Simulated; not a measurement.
## Surface bands of Au(111), 11 layers

Which states of Au(111), 11 layers live at the surface?

Method: plane-wave DFT, PBE, built-in PAW, in the first sound run; inputs show where later runs differ.

### 1. Set-up

The cell holds 11 atoms: 11 Au. Cell: a = 2.885 Å, b = 2.885 Å, c = 41.556 Å, α = 90.0°, β = 90.0°, γ = 60.0°. Vacuum lies along c.

### 2. Relaxation

The structure is relaxed first, because levels and dipoles at a surface follow the positions of the outer atoms.

Contents of input.yaml:

```yaml
crystal:
  lattice:
    - [2.8849956672, 0.0, 0.0]
    - [1.4424978336, 2.4984795376, 0.0]
    - [0.0, 0.0, 41.5558909829]
  atoms:
    - { symbol: Au, position: [0.6666666667, 0.6666666667, 0.216575792] }
    - { symbol: Au, position: [0.0, 0.0, 0.2732606336] }
    - { symbol: Au, position: [0.3333333333, 0.3333333333, 0.3299454752] }
    - { symbol: Au, position: [0.6666666667, 0.6666666667, 0.3866303168] }
    - { symbol: Au, position: [0.0, 0.0, 0.4433151584] }
    - { symbol: Au, position: [0.3333333333, 0.3333333333, 0.5] }
    - { symbol: Au, position: [0.6666666667, 0.6666666667, 0.5566848416] }
    - { symbol: Au, position: [0.0, 0.0, 0.6133696832] }
    - { symbol: Au, position: [0.3333333333, 0.3333333333, 0.6700545248] }
    - { symbol: Au, position: [0.6666666667, 0.6666666667, 0.7267393664] }
    - { symbol: Au, position: [0.0, 0.0, 0.783424208] }
kpoints:
  mp_grid: { grid: [18, 18, 1] }
hamiltonian:
  xc: pbe
scf:
  occupations: { method: fermi_dirac, width: 0.1 }
  convergence: { dr2_threshold: 1.0e-08 }
efield:
  axis: 3
  dipole_correction: true
  ramp_position: 0.97
  ramp_width: 0.06
relax:
  f_tol: 0.01
  max_steps: 60
  constraints: [{ sites: [3, 4, 5, 6, 7] }]
output:
  write_potential: true
  write_density: true
  volumetric_format: npy
```

Started as:

```bash
$ dft run input.yaml --threads 4 --pin off --max-ram 12288MiB --backend cpu --events-out ev --progress --plain --runs-dir out
```

Numbers of over 12 decimals in the logs are rounded to 6 here.

Output:

```text
Engine: dft, aarch64-unknown-linux-gnu
Pseudopotentials: kind: paw
Pseudopotential: Au, paw, valence charge 19, recommended cutoff 420 eV (normal), Au.paw
Functional definition: PBE
  parameter kappa = 0.804
  parameter beta = 0.066725
  exchange = pbe_x(kappa = kappa, mu = beta*pi^2/3)
  correlation = pbe_c(beta = beta)
Crystal: 11 atoms, lattice volume = 299.539 Å³
Basis set: ecut = 420 eV, 5851 PW (Γ), exchange–correlation on 40×40×576 points (8 copies of the dense FFT grid, shifted against one another)
Bands: 126, of which v1, the nominal top of the filled ones, is band 105 counted from 1 (104 counted from 0)
Symmetry: 6 space group operations
k-points: 37 of 324 (time reversal used)
Non-local potential: Au, projectors of the file, l = 0: 3, l = 1: 2, l = 2: 2, l = 3: 1
PAW form: soft (Blöchl's): semilocal exchange-correlation on the pseudo side does not see the compensation charge
PAW one-centre angular grid: Au, 590 points (default); XC on 64 Gauss nodes
Initial density: superposition of atomic densities (neutral atoms: chi_scale 0, normalization atom), corrected by the library's trained network
Initial wavefunctions: pseudopotential atomic-orbital guess
Functional: x = pbe(κ = 0.804, μ = 0.219515), c = pbe(β = 0.066725)
SCF iter   1: F=—  HF=-144641.840532 eV  |F-HF|=—  |Δ(HF+E_count)|=         —  Δρ=3.77e-3  dr2=3.25e0  ethr=1.77e-3  p=-0.000 e·Å  D=-2.82e-14 V/Å  ΔV_dip=0.00 eV  dr2_dipole=1.34e-7  V_vac-E_F(+/−)=4.55/4.55 eV  ⟨swp⟩=6.3  Hψ=17838  notcnv=0  defer=228
efield: sawtooth ramp at fractional position 0.9700 (set: `efield.ramp_position`, or a place that a band, a saddle search or an elastic batch's reference lends), width 0.0600; the density the first Hamiltonian is built on has a dipole p = -0.000 e·Å; the dipole correction subtracts the counter field D = -2.82e-14 V/Å, which shifts the + side's vacuum level by +0.00 eV against the − side's; the planar-averaged density in the ramp window peaks in size at 6.1e-6 e/Å³
preconditioner: auto → LDOS  [metal: Δε(μ)=0.060 eV  Ē_g=9.984 eV  σ=0.100 eV  W_gap=0.15  n_scr=74 (ndim 8)  ℏωp=23.6 eV  f_vac=0.359  D(μ)=3.57/eV (n_scr^D=18)  β→1.0]
SCF iter   2: F=—  HF=-144641.792316 eV  |F-HF|=—  |Δ(HF+E_count)|=   4.82e-2  Δρ=1.71e-3  dr2=2.20e-2  ethr=1.56e-3  p=-0.000 e·Å  D=-1.74e-5 V/Å  ΔV_dip=0.00 eV  dr2_dipole=5.06e-6  V_vac-E_F(+/−)=5.19/5.19 eV  ⟨swp⟩=1.7  Hψ=5480  notcnv=0  defer=257
SCF iter   3: F=—  HF=-144641.792049 eV  |F-HF|=—  |Δ(HF+E_count)|=   2.68e-4  Δρ=9.46e-4  dr2=7.87e-3  ethr=1.05e-5  p=0.000 e·Å  D=1.55e-5 V/Å  ΔV_dip=-0.00 eV  dr2_dipole=7.27e-7  V_vac-E_F(+/−)=5.11/5.11 eV  ⟨swp⟩=2.9  Hψ=8433  notcnv=0  defer=267
SCF iter   4: F=—  HF=-144641.790711 eV  |F-HF|=—  |Δ(HF+E_count)|=   1.34e-3  Δρ=1.88e-4  dr2=4.59e-4  ethr=3.77e-6  p=0.000 e·Å  D=8.76e-7 V/Å  ΔV_dip=-0.00 eV  dr2_dipole=3.72e-8  V_vac-E_F(+/−)=5.15/5.15 eV  ⟨swp⟩=2.0  Hψ=6434  notcnv=0  defer=267
SCF iter   5: F=—  HF=-144641.790660 eV  |F-HF|=—  |Δ(HF+E_count)|=   5.13e-5  Δρ=5.17e-5  dr2=2.90e-5  ethr=2.20e-7  p=0.000 e·Å  D=4.13e-6 V/Å  ΔV_dip=-0.00 eV  dr2_dipole=1.09e-8  V_vac-E_F(+/−)=5.16/5.16 eV  ⟨swp⟩=2.2  Hψ=6593  notcnv=0  defer=267
SCF iter   6: F=—  HF=-144641.790663 eV  |F-HF|=—  |Δ(HF+E_count)|=   3.42e-6  Δρ=1.68e-5  dr2=2.07e-6  ethr=1.39e-8  p=0.000 e·Å  D=1.65e-7 V/Å  ΔV_dip=-0.00 eV  dr2_dipole=4.22e-10  V_vac-E_F(+/−)=5.16/5.16 eV  ⟨swp⟩=2.2  Hψ=6628  notcnv=0  defer=267
SCF iter   7: F=—  HF=-144641.791132 eV  |F-HF|=—  |Δ(HF+E_count)|=   4.69e-4  Δρ=8.28e-6  dr2=7.08e-7  ethr=9.90e-10  p=0.000 e·Å  D=6.02e-7 V/Å  ΔV_dip=-0.00 eV  dr2_dipole=1.40e-10  V_vac-E_F(+/−)=5.16/5.16 eV  ⟨swp⟩=2.8  Hψ=7758  notcnv=0  defer=267
SCF iter   8: F=—  HF=-144641.791132 eV  |F-HF|=—  |Δ(HF+E_count)|=   1.19e-8  Δρ=2.21e-6  dr2=2.35e-8  ethr=3.39e-10  p=-0.000 e·Å  D=-5.37e-8 V/Å  ΔV_dip=0.00 eV  dr2_dipole=7.72e-12  V_vac-E_F(+/−)=5.17/5.17 eV  ⟨swp⟩=2.0  Hψ=6412  notcnv=0  defer=267
SCF iter   9: F=-144641.791132 eV  HF=-144641.791132 eV  |F-HF|=2.44e-9  |Δ(HF+E_count)|=   7.02e-8  Δρ=1.04e-6  dr2=6.88e-9  ethr=4.78e-12  p=0.000 e·Å  D=9.66e-8 V/Å  ΔV_dip=-0.00 eV  dr2_dipole=4.04e-12  V_vac-E_F(+/−)=5.17/5.17 eV  ⟨swp⟩=10.4  Hψ=32292  notcnv=0
SCF 1 converged in 9 iterations: F = -144641.791132 eV  dr2 = 6.88e-9
  greatest PAW one-centre occupation: 1.000 electrons in one spin orbital (limit 2), on the Au atom at site 2 (counted from 0), in its partial waves of l = 0
relax step   1: F+E_penalty+E_count = -144641.79113243 eV  Δ(F+E_penalty+E_count) = +0.000e0 eV  max|allowed force component| = 4.894e-1 eV/Å  Δτ_max = 0.0000 Å  (9 SCF iters, accepted)
Initial density: handed on by an earlier stage of this run
Initial wavefunctions: those handed on with the density
iter 1 solved again at ethr=5.54e-5 eV; its pass at ethr=3.10e-3 eV (dr2=1.16e-1 eV) is discarded
SCF iter   1: F=—  HF=-144641.921081 eV  |F-HF|=—  |Δ(HF+E_count)|=         —  Δρ=5.91e-3  dr2=1.35e-1  ethr=5.54e-5  p=0.000 e·Å  D=9.66e-8 V/Å  ΔV_dip=-0.00 eV  dr2_dipole=6.21e-12  V_vac-E_F(+/−)=5.20/5.20 eV  ⟨swp⟩=2.1  Hψ=18721  notcnv=0  defer=317
efield: sawtooth ramp at fractional position 0.9700 (set: `efield.ramp_position`, or a place that a band, a saddle search or an elastic batch's reference lends), width 0.0600; the density the first Hamiltonian is built on has a dipole p = 0.000 e·Å; the dipole correction subtracts the counter field D = 9.66e-8 V/Å, which shifts the + side's vacuum level by -0.00 eV against the − side's; the planar-averaged density in the ramp window peaks in size at 3.6e-6 e/Å³
preconditioner: auto → LDOS  [metal: Δε(μ)=0.033 eV  Ē_g=9.966 eV  σ=0.100 eV  W_gap=0.08  n_scr=74 (ndim 8)  ℏωp=23.6 eV  f_vac=0.350  D(μ)=3.41/eV (n_scr^D=18)  β→1.0]
SCF iter   2: F=—  HF=-144641.931242 eV  |F-HF|=—  |Δ(HF+E_count)|=   1.02e-2  Δρ=4.45e-3  dr2=2.17e-1  ethr=5.54e-5  p=-0.000 e·Å  D=-3.53e-5 V/Å  ΔV_dip=0.00 eV  dr2_dipole=4.83e-7  V_vac-E_F(+/−)=5.07/5.07 eV  ⟨swp⟩=2.8  Hψ=7490  notcnv=0  defer=317
SCF iter   3: F=—  HF=-144641.892730 eV  |F-HF|=—  |Δ(HF+E_count)|=   3.85e-2  Δρ=8.17e-4  dr2=6.09e-3  ethr=5.54e-5  p=0.000 e·Å  D=2.00e-5 V/Å  ΔV_dip=-0.00 eV  dr2_dipole=5.36e-8  V_vac-E_F(+/−)=5.23/5.23 eV  ⟨swp⟩=2.1  Hψ=7207  notcnv=0  defer=317
SCF iter   4: F=—  HF=-144641.892495 eV  |F-HF|=—  |Δ(HF+E_count)|=   2.35e-4  Δρ=4.09e-4  dr2=1.41e-3  ethr=2.91e-6  p=-0.000 e·Å  D=-1.33e-5 V/Å  ΔV_dip=0.00 eV  dr2_dipole=4.54e-11  V_vac-E_F(+/−)=5.24/5.24 eV  ⟨swp⟩=2.8  Hψ=7386  notcnv=0  defer=317
[...]
SCF iter   7: F=—  HF=-144641.930557 eV  |F-HF|=—  |Δ(HF+E_count)|=   4.87e-4  Δρ=8.29e-6  dr2=2.97e-7  ethr=8.52e-9  p=-0.000 e·Å  D=-1.82e-7 V/Å  ΔV_dip=0.00 eV  dr2_dipole=1.28e-12  V_vac-E_F(+/−)=5.26/5.26 eV  ⟨swp⟩=2.0  Hψ=6624  notcnv=0  defer=348
SCF iter   8: F=—  HF=-144641.930558 eV  |F-HF|=—  |Δ(HF+E_count)|=   1.45e-7  Δρ=2.53e-6  dr2=2.50e-8  ethr=1.42e-10  p=0.000 e·Å  D=2.33e-7 V/Å  ΔV_dip=-0.00 eV  dr2_dipole=3.17e-11  V_vac-E_F(+/−)=5.26/5.26 eV  ⟨swp⟩=2.7  Hψ=8234  notcnv=0  defer=348
SCF iter   9: F=-144641.930558 eV  HF=-144641.930558 eV  |F-HF|=3.64e-9  |Δ(HF+E_count)|=   2.52e-8  Δρ=6.44e-7  dr2=1.34e-9  ethr=4.78e-12  p=-0.000 e·Å  D=-4.37e-8 V/Å  ΔV_dip=0.00 eV  dr2_dipole=4.03e-13  V_vac-E_F(+/−)=5.26/5.26 eV  ⟨swp⟩=10.1  Hψ=31150  notcnv=0
SCF 3 converged in 9 iterations: F = -144641.930558 eV  dr2 = 1.34e-9
relax step   3: F+E_penalty+E_count = -144641.93055763 eV  Δ(F+E_penalty+E_count) = -3.791e-2 eV  max|allowed force component| = 1.923e-2 eV/Å  Δτ_max = 0.1500 Å  (9 SCF iters, accepted)
SCF iter   1: F=—  HF=-144641.930391 eV  |F-HF|=—  |Δ(HF+E_count)|=         —  Δρ=3.76e-4  dr2=4.91e-4  ethr=3.03e-6  p=-0.000 e·Å  D=-4.37e-8 V/Å  ΔV_dip=0.00 eV  dr2_dipole=9.95e-12  V_vac-E_F(+/−)=5.26/5.26 eV  ⟨swp⟩=4.0  Hψ=9521  notcnv=0  defer=348
efield: sawtooth ramp at fractional position 0.9700 (set: `efield.ramp_position`, or a place that a band, a saddle search or an elastic batch's reference lends), width 0.0600; the density the first Hamiltonian is built on has a dipole p = -0.000 e·Å; the dipole correction subtracts the counter field D = -4.37e-8 V/Å, which shifts the + side's vacuum level by +0.00 eV against the − side's; the planar-averaged density in the ramp window peaks in size at 7.2e-6 e/Å³
preconditioner: auto → LDOS  [metal: Δε(μ)=0.026 eV  Ē_g=9.901 eV  σ=0.100 eV  W_gap=0.07  n_scr=74 (ndim 8)  ℏωp=23.6 eV  f_vac=0.341  D(μ)=3.43/eV (n_scr^D=18)  β→1.0]
SCF iter   2: F=—  HF=-144641.930439 eV  |F-HF|=—  |Δ(HF+E_count)|=   4.84e-5  Δρ=3.05e-4  dr2=9.75e-4  ethr=2.35e-7  p=0.000 e·Å  D=5.31e-6 V/Å  ΔV_dip=-0.00 eV  dr2_dipole=5.49e-9  V_vac-E_F(+/−)=5.25/5.25 eV  ⟨swp⟩=3.0  Hψ=8990  notcnv=0  defer=348
SCF iter   3: F=—  HF=-144641.930292 eV  |F-HF|=—  |Δ(HF+E_count)|=   1.47e-4  Δρ=5.39e-5  dr2=2.86e-5  ethr=2.35e-7  p=-0.000 e·Å  D=-4.27e-6 V/Å  ΔV_dip=0.00 eV  dr2_dipole=3.11e-9  V_vac-E_F(+/−)=5.27/5.27 eV  ⟨swp⟩=2.1  Hψ=6856  notcnv=0  defer=348
SCF iter   4: F=—  HF=-144641.930277 eV  |F-HF|=—  |Δ(HF+E_count)|=   1.52e-5  Δρ=4.06e-5  dr2=1.34e-5  ethr=1.37e-8  p=0.000 e·Å  D=4.02e-6 V/Å  ΔV_dip=-0.00 eV  dr2_dipole=3.14e-9  V_vac-E_F(+/−)=5.26/5.26 eV  ⟨swp⟩=2.9  Hψ=8310  notcnv=0  defer=348
SCF iter   5: F=—  HF=-144641.930759 eV  |F-HF|=—  |Δ(HF+E_count)|=   4.82e-4  Δρ=1.32e-5  dr2=9.50e-7  ethr=6.42e-9  p=0.000 e·Å  D=3.80e-7 V/Å  ΔV_dip=-0.00 eV  dr2_dipole=5.20e-11  V_vac-E_F(+/−)=5.27/5.27 eV  ⟨swp⟩=2.0  Hψ=6403  notcnv=0  defer=348
SCF iter   6: F=—  HF=-144641.930759 eV  |F-HF|=—  |Δ(HF+E_count)|=   1.72e-7  Δρ=2.56e-6  dr2=4.73e-8  ethr=4.54e-10  p=0.000 e·Å  D=1.58e-7 V/Å  ΔV_dip=-0.00 eV  dr2_dipole=3.54e-11  V_vac-E_F(+/−)=5.27/5.27 eV  ⟨swp⟩=2.1  Hψ=6651  notcnv=0  defer=348
SCF iter   7: F=-144641.930759 eV  HF=-144641.930759 eV  |F-HF|=3.93e-9  |Δ(HF+E_count)|=   2.15e-9  Δρ=5.37e-7  dr2=9.58e-10  ethr=4.78e-12  p=-0.000 e·Å  D=-3.95e-8 V/Å  ΔV_dip=0.00 eV  dr2_dipole=3.92e-15  V_vac-E_F(+/−)=5.27/5.27 eV  ⟨swp⟩=10.7  Hψ=32395  notcnv=0
SCF 4 converged in 7 iterations: F = -144641.930759 eV  dr2 = 9.58e-10
relax step   4: F+E_penalty+E_count = -144641.93075855 eV  Δ(F+E_penalty+E_count) = -2.009e-4 eV  max|allowed force component| = 2.144e-3 eV/Å  Δτ_max = 0.0113 Å  (7 SCF iters, accepted)
NSCF: frozen V_eff on 37 k-points
the band table was solved once a step of the walk had ended and its energy, with any forces and stress, was formed, with the checks that follow a solve (23742 applications of the Hamiltonian). They found nothing against the state; the energy, forces and stress were not computed again (output.eigenvalues in the input reference)
WARN: The output density's exchange-correlation potential varies sharply where the density is thin. Do not read a vacuum level from v_tot or v_xc, or from such a field of the output density. On a cell that repeats whose density bears no net charge and no dipole along the vacuum's axis use v_es (v_loc + v_h of the components); under efield.dipole_correction with no amplitude use v_es + v_field, which holds any externa [...]
SCF converged after 7 iterations
Free energy (F): -144641.930759 eV
Harris-Foulkes:  -144641.930759 eV  (|F-HF|=3.93e-9)
Internal energy: -144641.819784 eV  (E = F + TS)
E sigma→0 (E₀):  -144641.875271 eV
Entropy (-TS):   -0.110974 eV (-10.089 meV/atom)
Fermi energy:    10.896854 eV
Dipole field:    D = 0.000000 V/Å  (p = 0.000000 e·Å, saw-weighted, corrected)
Work function:   Φ+ = 5.2654 eV   Φ− = 5.2654 eV
Levels:          The Fermi level and band energies are counted from a zero that moves with the ramp; work functions are not
--- Per-component energies (eV) ---
  E_band       = -4270.615975
  E_kinetic    = 6650.157355
  E_local      = -523333.591255  (includes V_loc(G=0)·N_el)
  E_nonlocal   = 817.436566
  E_hartree    = 259298.903173
  E_xc         = -2505.877869
  E_vxc        = -3024.436983  (∫ρ·V_xc dr)
  E_paw        = -106774.421147  (= ΣΔE_a)
  E_vpaw       = -3978.011061  (= ΣTr[D̂ρ^β])
  E_aug_tail   = 0.015937  (compensation charges beyond the density's cutoff)
  E_efield     = 0.000000  (sawtooth field / dipole correction)
  E_vefield    = 0.000000  (∫n·V_field dr)
  E_ewald      = 221205.557455
  E_smearing   = -0.110974  (= −TS)
  E_closure    = 0.000000  (closes the sum)
  Σ components = -144641.930759   (vs F -144641.930759, Δ=0.00e0)
--- Forces (eV/Å), atoms counted from 1 ---
  atom   1  Au     0.00000000     0.00000000    -0.00214378
  atom   2  Au     0.00000000     0.00000000     0.00032108
  atom   3  Au    -0.00000000    -0.00000000     0.00004189
  atom   4  Au    -0.00000000     0.00000000    -0.40594007
  atom   5  Au     0.00000000     0.00000000     0.00106318
  atom   6  Au     0.00000000    -0.00000000     0.00000009
  atom   7  Au     0.00000000    -0.00000000    -0.00106323
  atom   8  Au     0.00000000    -0.00000000     0.40594027
  atom   9  Au    -0.00000000     0.00000000    -0.00004268
  atom  10  Au    -0.00000000    -0.00000000    -0.00031977
  atom  11  Au     0.00000000    -0.00000000     0.00214247
  max |Σ_I F_I| component: 5.53e-7 eV/Å
--- Band table (eV; the first three rows and the last of 37) ---
  k-point 0: bands = [... 101 lower, 8.6005, 8.7873, 8.7873, 8.8806, 8.8806, 8.9174, 8.9174, 9.1032, ... 17 higher]
  k-point 1: bands = [... 101 lower, 8.6019, 8.6752, 8.7555, 8.7890, 8.8812, 8.9210, 9.0623, 9.6896, ... 17 higher]
  k-point 2: bands = [... 101 lower, 8.6045, 8.6745, 8.7921, 8.8829, 8.9317, 9.0632, 9.6104, 10.3438, ... 17 higher]
  k-point 36: bands = [... 101 lower, 13.4978, 13.7910, 13.7910, 13.7916, 14.0769, 14.0769, 14.0833, 14.3883, ... 17 higher]
--- Relaxed structure (4 steps of the walk, 4 accepted, 0 SCFs on fresh bases) ---
  F+E_penalty+E_count = -144641.93075855 eV   max|allowed force component| = 2.144e-3 eV/Å
  atoms:
    - { symbol: Au, position: [0.666667, 0.666667, 0.208008] }
    - { symbol: Au, position: [-1.0597941599040488e-17, 0, 0.268290] }
    - { symbol: Au, position: [0.333333, 0.333333, 0.327441] }
    - { symbol: Au, position: [0.666667, 0.666667, 0.386630] }
    - { symbol: Au, position: [0.0, 0.0, 0.443315] }
    - { symbol: Au, position: [0.333333, 0.333333, 0.5] }
    - { symbol: Au, position: [0.666667, 0.666667, 0.5566848416] }
    - { symbol: Au, position: [0.0, 0.0, 0.613370] }
    - { symbol: Au, position: [0.333333, 0.333333, 0.672559] }
    - { symbol: Au, position: [0.666667, 0.666667, 0.731710] }
    - { symbol: Au, position: [1.8267997059610368e-17, 0, 0.791992] }
```

Elapsed: 3.3 min, on 4 threads of Arm Neoverse V1, shared host; peak memory 1.6 GiB; 13 min of CPU time.

Relaxation path:

```tsv
step	energy less that of the first step (eV)	largest force component (eV/Å)
1	0.0000	0.4894
2	-0.1015	0.2277
3	-0.1394	0.0192
4	-0.1396	0.0021
```

Forces are held to the 6 operations that the run works with; a distortion that breaks them can't arise in this run.

The atoms that moved most (Å):

```tsv
atom	dx	dy	dz	length
Au11	0.000	0.000	0.356	0.356
Au1	0.000	0.000	-0.356	0.356
Au2	0.000	0.000	-0.207	0.207
Au10	0.000	0.000	0.207	0.207
Au9	0.000	0.000	0.104	0.104
Au3	0.000	0.000	-0.104	0.104
```

Final coordinates:

```cif
data_structure
_symmetry_space_group_name_H-M 'P 1'
_symmetry_Int_Tables_number 1
_cell_length_a 2.8850
_cell_length_b 2.8850
_cell_length_c 41.5559
_cell_angle_alpha 90.000
_cell_angle_beta 90.000
_cell_angle_gamma 60.000
_cell_volume 299.54
loop_
_atom_site_label
_atom_site_type_symbol
_atom_site_fract_x
_atom_site_fract_y
_atom_site_fract_z
_atom_site_occupancy
Au1 Au 0.66667 0.66667 0.20801 1
Au2 Au 0.00000 0.00000 0.26829 1
Au3 Au 0.33333 0.33333 0.32744 1
Au4 Au 0.66667 0.66667 0.38663 1
Au5 Au 0.00000 0.00000 0.44332 1
Au6 Au 0.33333 0.33333 0.50000 1
Au7 Au 0.66667 0.66667 0.55668 1
Au8 Au 0.00000 0.00000 0.61337 1
Au9 Au 0.33333 0.33333 0.67256 1
Au10 Au 0.66667 0.66667 0.73171 1
Au11 Au 0.00000 0.00000 0.79199 1
```

Numbers from this step:

| Quantity | Value |
| --- | --- |
| energy at zero smearing | -144641.8753 eV |
| work function, upper face | 5.265 eV |

The relaxation took 4 steps and lowered the energy by 0.14 eV; the largest force on the free atoms ends at 0.0021 eV/Å.

The work function of the upper face is 5.27 eV.

[end of part 1 of 3]

[Logs are printed without paths, hosts, clocks, repeated set-up lines and the standing remarks that a program may print on its own settings, such as how far it seeks lower states.]

[Hosts, paths, dates, database ids (printed as entryN), source tags and the programs' standing remarks are cut or masked in the printed files.]

[Maps of the electrostatic potential energy from the program leave out the sawtooth potential of an applied field or a dipole correction, so their vacuum need not be flat; planar profiles and work functions include it.]
